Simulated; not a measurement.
# BaC2 (R-3m): phonons and vibrational spectra, part 2 of 3

Aim: the vibrations of BaC2 (R-3m), their spectra, and whether the structure is stable.

DFT PBEsol, scalar-relativistic, plane waves, PAW.

So far. Step 3 (Tight relaxation): The largest force component left is 0.47 meV/Å and the pressure is -0.001 GPa, within the tolerances set. The cell now holds 18.31 Å³/atom. The relaxed cell has a = 5.083, c = 7.362 Å (conventional setting).

## Step 4: Zone-centre response

The zone centre comes first: it holds the modes that light can see, as far as symmetry allows. The response to a homogeneous field gives the Born charges and the dielectric tensor, and its change with displacement the Raman tensors.

Contents of input.yaml:

```yaml
crystal:
  lattice:
    - [2.5416668573, 1.4674320443, 2.4540292503]
    - [-2.5416668573, 1.4674320443, 2.4540292503]
    - [0.0, -2.9348640885, 2.4540292504]
  atoms:
    - { symbol: Ba, position: [0.0, 0.0, 0.0] }
    - { symbol: C, position: [0.5859222677, 0.5859222677, 0.5859222677] }
    - { symbol: C, position: [0.4140777323, 0.4140777323, 0.4140777323] }
kpoints:
  mp_grid: { grid: [6, 6, 6] }
hamiltonian:
  xc: pbesol
scf:
  occupations: { method: fixed }
output:
  eigenvalues: true
phonons:
  method: dfpt
  dielectric: true
  rigid_motions: translations
  raman: true
```

On the command line:

```
dft run input.yaml --threads 4 --pin off --max-ram 7168MiB --backend cpu --events-out ev --progress --plain --runs-dir out
```

Numbers of over 12 decimals in the logs are rounded to 6 here.

The log of the run:

```text
[...]
Crystal: 3 atoms, lattice volume = 54.917 Å³
Basis set: ecut = 420 eV, 1083 PW (Γ), exchange–correlation on 54×54×54 points (8 copies of the dense FFT grid, shifted against one another)
Bands: 13, of which v1, the nominal top of the filled ones, is band 9 counted from 1 (8 counted from 0)
Symmetry: 12 space group operations
k-points: 68 of 216 (irreducible under 2 space group operations, time reversal used)
[...]
SCF iter   1: F=—  HF=-6355.443508 eV  |F-HF|=—  |Δ(HF+E_count)|=         —  Δρ=5.11e-3  dr2=1.27e-2  ethr=1.77e-3  ⟨swp⟩=4.2  Hψ=5011  notcnv=0  defer=104
[...]
SCF iter   8: F=-6355.441431 eV  HF=-6355.441431 eV  |F-HF|=1.09e-11  |Δ(HF+E_count)|=  3.09e-10  Δρ=1.50e-7  dr2=1.98e-11  ethr=1.00e-12  ⟨swp⟩=9.3  Hψ=6726  notcnv=0
SCF 1 converged in 8 iterations: F = -6355.441431 eV  dr2 = 1.98e-11
[...]
NSCF: frozen V_eff on 5 k-points
DFPT response loops at Γ: preconditioner auto → none (the input reference at scf.mixing.eps_inf says where Resta's filter doesn't serve); β = 0.50; Broyden in place of MSR1
── the response to a field inside a basis, on 8×8×8 k-points: an SCF that follows is theirs, and a resumed run solves both again ──
Bands: 10, of which v1, the nominal top of the filled ones, is band 9 counted from 1 (8 counted from 0)
k-points: 60
[...]
Eigensolver: Dense (60 Hₖ)
SCF iter   1: F=—  HF=-6355.442144 eV  |F-HF|=—  |Δ(HF+E_count)|=         —  Δρ=1.90e-4  dr2=3.41e-6  ethr=1.00e-1
[...]
SCF iter   5: F=-6355.442147 eV  HF=-6355.442147 eV  |F-HF|=1.82e-12  |Δ(HF+E_count)|=  7.17e-10  Δρ=2.29e-7  dr2=1.36e-11  ethr=6.75e-12
SCF 1 converged in 5 iterations: F = -6355.442147 eV  dr2 = 1.36e-11
[...]
WARN: field response: ε∞ stands inside a basis, on 8×8×8 points; the force constants stand on the 6×6×6 k-mesh, whose period is 13.41 times the interband length at k = (0.0000, 0.0000, 0.0000), direct gap 2.038 eV, under 14: take them and everything formed from them as unconverged, and compare with a denser kpoints.mp_grid
SCF converged after 8 iterations
Free energy (F): -6355.441431 eV
[...]
Internal energy: -6355.441431 eV  (E = F + TS)
E sigma→0 (E₀):  -6355.441431 eV
Fermi energy:    7.607915 eV
[...]
--- Band table (eV; the first three rows and the last of 68) ---
  k-point 0: bands = [... 5 lower, 5.1034, 5.4404, 6.7519, 6.7519, 8.7901, 8.7901, 12.8655, 12.8655]
  k-point 1: bands = [... 5 lower, 4.4465, 5.6707, 6.5829, 6.7235, 9.0438, 9.7597, 12.6525, 13.1808]
  k-point 2: bands = [... 5 lower, 3.6307, 5.6854, 6.2597, 6.8194, 9.7480, 11.7465, 12.0018, 13.5835]
  k-point 67: bands = [... 5 lower, 2.5204, 4.3342, 4.3342, 7.6079, 14.2079, 14.2079, 15.1551, 15.1551]
--- Phonons (Γ-DFPT): 4 representative perturbations + reference, on 68 of 216 k-points (Σ response iterations 12) ---
  k mesh reduced under 2 symmetry operations, with k and −k counted as one. Each operation leaves every solved perturbation unchanged. A smaller set is not considered because the run solves the response to a homogeneous field
  ASR residual: 1.461e-4 → 0.000e0 eV/Å²; symmetrization residual: 1.928e-6 eV/Å²
  ASR residual per site (eV/Å²): 6.73e-6 1.46e-4 1.46e-4
  Γ frequencies (cm⁻¹): 0.00 0.00 0.00 164.14 168.41 168.41 299.72 299.72 1823.93
  ε∞ (high-frequency dielectric tensor):
        4.695876    -0.000000    -0.000000
       -0.000000     4.695876     0.000000
       -0.000000     0.000000     5.459781
  ε⁰ (static dielectric tensor: ions relaxed, cell fixed):
       16.768882    -0.000000     0.000000
       -0.000000    16.768882     0.000000
        0.000000     0.000000    17.111615
  ε⁰ − ε∞ (ionic part):
       12.073006    -0.000000     0.000000
       -0.000000    12.073006    -0.000000
        0.000000    -0.000000    11.651834
  softest optical mode at Γ: 164.14 cm⁻¹; the repairs (sum rule, projections) moved no ω² at Γ by more than (1.92 cm⁻¹)²
  Born effective charges Z* (e; rows j = field, columns β = displacement):
    site 0:
         2.79517   -0.00000   -0.00000
        -0.00000    2.79517   -0.00000
        -0.00000   -0.00000    2.67647
    site 1:
        -1.39759    0.00000    0.00000
        -0.00000   -1.39759    0.00000
         0.00000    0.00000   -1.33824
    site 2:
        -1.39759    0.00000    0.00000
         0.00000   -1.39759    0.00000
         0.00000    0.00000   -1.33824
  Z* charge neutrality: 7.903e-4 e pre-enforcement
  solved inside a basis spanned on kpoints, on 8×8×8 k-points transformed towards the longest dipole: ε∞ is read to err by 1.7e-2, Z* by 1.3e-2 e (field_mesh: kpoints solves on kpoints); Z* is corrected for what the basis lacks
  Raman tensors (in the event stream and the table raman_tensors.tsv): an entry may err by 3.2e-2 Å², one of the second-order susceptibility by 1.3e-19 pm/V (basis, points and sum rule); their sum over the sites missed zero by 1.421e-14 Å² ahead of its enforcement
  optical modes at Γ without the LO–TO term, one row a degenerate level:
      ω (cm⁻¹)  modes    IR ((D/Å)²/amu)  static Raman (Å⁴/amu)  depolarisation
        164.14      1             8.0833                 0.0000               —
        168.41      2            17.6324                 0.0000               —
        299.72      2             0.0000               332.4546           0.750
       1823.93      1             0.0000              4944.6459           0.050
  optical modes at Γ + LO–TO along q̂ = [1.0000, 0.0000, 0.0000]:
      ω (cm⁻¹)  modes    IR ((D/Å)²/amu)  static Raman (Å⁴/amu)  depolarisation
        164.14      1             8.0833                 0.0000               —
        168.41      1             8.8162                 0.0000               —
        299.72      2             0.0000               332.4546           0.750
        318.24      1             8.8162                 0.0000               —
       1823.93      1             0.0000              4944.6459           0.050
  optical modes at Γ + LO–TO along q̂ = [0.0000, 1.0000, 0.0000]:
      ω (cm⁻¹)  modes    IR ((D/Å)²/amu)  static Raman (Å⁴/amu)  depolarisation
        164.14      1             8.0833                 0.0000               —
        168.41      1             8.8162                 0.0000               —
        299.72      2             0.0000               332.4546           0.750
        318.24      1             8.8162                 0.0000               —
       1823.93      1             0.0000              4944.6459           0.050
  optical modes at Γ + LO–TO along q̂ = [0.0000, 0.0000, 1.0000]:
      ω (cm⁻¹)  modes    IR ((D/Å)²/amu)  static Raman (Å⁴/amu)  depolarisation
        168.41      2            17.6324                 0.0000               —
        290.59      1             8.0833                 0.0000               —
        299.72      2             0.0000               332.4546           0.750
       1823.93      1             0.0000              4944.6459           0.050
```

The job ended after 52 s (4 threads of Arm Neoverse V2, shared host; peak memory 0.74 GiB; 3.3 min of CPU time).

The column dr2 measures how far the density is from self-consistency, as an energy; F and HF (Harris–Foulkes) agree once it is small.

Numbers from this step:

- sum-rule residual before enforcement: 1.46e-4 eV/Å²
- miss of the charge sum rule: 7.90e-4 e
- estimated error of the dielectric tensor: 0.01651
- estimated error of the Born charges: 0.01294 e
- point group: -3m
- highest optical mode at the zone centre (no LO-TO term): 1824 cm⁻¹
- lowest optical zone-centre mode: 164.1 cm⁻¹
- mean high-frequency dielectric constant: 4.951
- largest Born charge (third of the trace): 2.756 e
- mean static dielectric constant: 16.88
- top of the zone-centre spectrum with the field: 1824 cm⁻¹

Without the LO-TO term. Patterns of degenerate modes are one choice out of their space. Modes at Γ, with each element's share of the kinetic energy:

| mode | frequency (cm⁻¹) | symmetry | Ba % | C % |
| --- | --- | --- | --- | --- |
| 1 | 0.0 | acoustic | 85 | 15 |
| 2 | 0.0 | acoustic | 85 | 15 |
| 3 | 0.0 | acoustic | 85 | 15 |
| 4 | 164.1 | A2u | 15 | 85 |
| 5 | 168.4 | Eu | 15 | 85 |
| 6 | 168.4 | Eu | 15 | 85 |
| 7 | 299.7 | Eg | 0 | 100 |
| 8 | 299.7 | Eg | 0 | 100 |
| 9 | 1823.9 | A1g | 0 | 100 |

Displacements in mode 4 (164.1 cm⁻¹), the largest set to 1:
```
Ba1  0.00  0.00 -0.17
C2   0.00  0.00  1.00
C3   0.00  0.00  1.00
```

Displacements in mode 9 (1823.9 cm⁻¹), the largest set to 1:
```
Ba1  0.00  0.00  0.00
C2   0.00  0.00 -1.00
C3   0.00  0.00  1.00
```

Optical modes at the zone centre, without and with the macroscopic field of the longitudinal modes; each column is sorted by frequency, so a row need not hold one and the same mode. Modes with and without the field, by row:

| rank among optical modes | no field (cm⁻¹) | q along (1, 0, 0) (cm⁻¹) | q along (0, 0, 1) (cm⁻¹) |
| --- | --- | --- | --- |
| 1 | 164.1 | 164.1 | 168.4 |
| 2 | 168.4 | 168.4 | 168.4 |
| 3 | 168.4 | 299.7 | 290.6 |
| 4 | 299.7 | 299.7 | 299.7 |
| 5 | 299.7 | 318.2 | 299.7 |
| 6 | 1824 | 1824 | 1824 |

Born charge (rows field, columns displacement) (e), principal values of the symmetric part by kind of site:

| atom | atoms with these values | low | middle | high | mean |
| --- | --- | --- | --- | --- | --- |
| Ba1 | 1 | 2.68 | 2.80 | 2.80 | 2.76 |
| C2 | 2 | -1.40 | -1.40 | -1.34 | -1.38 |

In full for Ba1:

```
2.80 0.00 0.00
0.00 2.80 0.00
0.00 0.00 2.68
```

High-frequency dielectric tensor:

```
4.70 0.00 0.00
0.00 4.70 0.00
0.00 0.00 5.46
```

Static dielectric tensor (ions relaxed, fixed cell):

```
16.77  0.00  0.00
 0.00 16.77  0.00
 0.00  0.00 17.11
```

Transverse modes. Infrared lines, with heights relative to the strongest:

| position (cm⁻¹) | label | relative intensity |
| --- | --- | --- |
| 164 | A2u | 46 |
| 168 | Eu | 100 |
| 300 | Eg | 0.0 |
| 1824 | A1g | 0.0 |

Activity x (w_L - w)^4 (n + 1)/w, 532 nm, 300 K; the tensors are static ones, while 532 nm light lies above the computed direct gap, where resonance would change the heights; modes without the macroscopic field alone. Lines of the Raman spectrum (strongest = 100):

| position (cm⁻¹) | label | relative intensity |
| --- | --- | --- |
| 164 | A2u | 0.0 |
| 168 | Eu | 0.0 |
| 300 | Eg | 76 |
| 1824 | A1g | 100 |

Before it was imposed, the acoustic sum rule was missed by 1.5e-4 eV/Å² and the charge sum rule by 7.9e-4 e. Small misses are needed for a sound result but don't prove that mesh and cutoff are converged. The lowest optical mode is real, 164 cm⁻¹.

The log warns of the k mesh: “the force constants stand on the 6×6×6 k-mesh, whose period is 13.41 times the interband length at k = (0.0000, 0.0000, 0.0000), direct gap 2.038 eV, under 14: take them and everything formed from them as unconverged”.

(Continued in part 3 of 3.)

[Logs are printed without paths, hosts, clocks, repeated set-up lines and the standing remarks that a program may print on its own settings, such as how far it seeks lower states.]

[Hosts, paths, dates, database ids (printed as entryN), source tags and the programs' standing remarks are cut or masked in the printed files.]
